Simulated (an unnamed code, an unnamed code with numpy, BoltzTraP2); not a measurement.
# NaCuBr2 (invented, CuAu-ordered zincblende type): |S| of electrons against n = N_ionised, fitted and tested on a withheld row

System: NaCuBr2 (invented, CuAu-ordered zincblende type), 1 Na, 1 Cu and 2 Br in the cell, space group P-4m2. Cell as run: a = 4.297, b = 4.297, c = 6.277 Å, angles 90.0, 90.0, 90.0°, 4 atoms. From the study “What limits the mobility in NaCuBr2 (invented, CuAu-ordered zincblende type)”.

Method: DFT PBE, scalar-relativistic, plane waves, PAW (unnamed code). Settings shared by all rows: cutoff 420 eV. The relaxation-time mobilities include in-scattering, computed again from the inputs after a first pass without it. The continuum model cannot tell whether a carrier traps itself on a few atoms, as holes do in many halides and oxides. Two models stand side by side: the polaron model dresses the carrier and counts polar modes alone, while the relaxation-time model keeps the bare mass and adds acoustic and impurity scattering, so their mobilities need not agree. Hellwarth's formula also reads low where kT is well under the phonon energy, by about 3kT/2ħω. These are closed-form models on parabolic, isotropic bands, good for trends.

Parabolic valleys; elastic rates added, polar scattering with in-scattering (Rode's ladder).

Computed values, one withheld:

```
n = N_ionised (cm⁻³)  |S| of electrons (μV/K)
            1.000e15                      929
            1.000e16                        ?
            1.000e17                      542
            1.000e18                      357
            1.000e19                      175
            1.000e20                       53
```

What |S| of electrons should the row at n = N_ionised = 1.000e16 cm⁻³ hold? Fit a suitable law to the other rows.

**Law.** For a non-degenerate semiconductor the Seebeck coefficient moves by (k/e) ln 10 = 198 μV/K for each decade of carriers, a straight line in log10 n. Only rows with |S| over 200 μV/K (a picked bound, near the onset of degeneracy) and past any maximum of |S| are used. In symbols, S = c0 + c1 log10 n, with |S| of electrons in μV/K.

**Fit.** Least squares on 3 rows: the means are 16.6667 for log10 n and 609.333 for the value; the sums about the means are Sxx = 4.66667 and Sxy = -891.667. So c1 = Sxy/Sxx = -191.07 and c0 = 609.333 − c1 × 16.6667 = 3793.86.

```
n = N_ionised (cm⁻³)  log10 n  computed    fit  computed − fit
            1.000e15       15       929  927.8             1.2
            1.000e17       17       542  545.7            -3.7
            1.000e18       18       357  354.6             2.4
```

The slope is -191 μV/K a decade, 96 % of the non-degenerate 198.

**Prediction.** At n = N_ionised = 1.000e16 cm⁻³, log10 n = 16, so the law predicts 736.7 μV/K. The computed value is 732 μV/K, 4.7 below the prediction (0.6 % of it). The row lies between fitted rows, so this is an interpolation.

Wall times in the study that this comes from, which may hold more runs than are used here (PBE, NaCuBr2, 4 atoms), all on 2 threads of Arm Neoverse V2, shared host:

| program | run | k-mesh | cutoff | dense mesh | runs | wall time |
| --- | --- | --- | --- | --- | --- | --- |
| unnamed code | SCF | 4×4×4 | 420 eV | – | 1 | 1.9 s |
| unnamed code | cell relaxation | 4×4×4 | 420 eV | – | 1 | 12 s |
| unnamed code | cell relaxation | 6×6×6 | 420 eV | – | 2 | 17 to 24 s each |
| unnamed code | SCF, dense-mesh levels and bands, from a saved state | 6×6×6 | 420 eV | 14×14×10 | 1 | 35 s |
| unnamed code | SCF and states at listed k-points, from a saved state | 6×6×6 | 420 eV | – | 1 | 26 s |
| BoltzTraP2 | BoltzTraP2 interpolation and integration | – | – | 14×14×10 | 1 | 3.8 s |
| unnamed code | relaxation of atoms and states at listed k-points | 6×6×4 | 420 eV | – | 6 | 9 to 26 s each |
| unnamed code | SCF | 6×6×4 | 420 eV | – | 1 | 3.5 s |
| unnamed code | DFPT phonons | 6×6×6 | 420 eV | – | 1 | 2.9 min |

[Launcher and loader lines and one remark on files are left out of these logs.]

[Logs are printed without paths, hosts, clocks, repeated set-up lines and the standing remarks that a program may print on its own settings, such as how far it seeks lower states.]

[Hosts, paths, dates, database ids (printed as entryN), source tags and the programs' standing remarks are cut or masked in the printed files.]
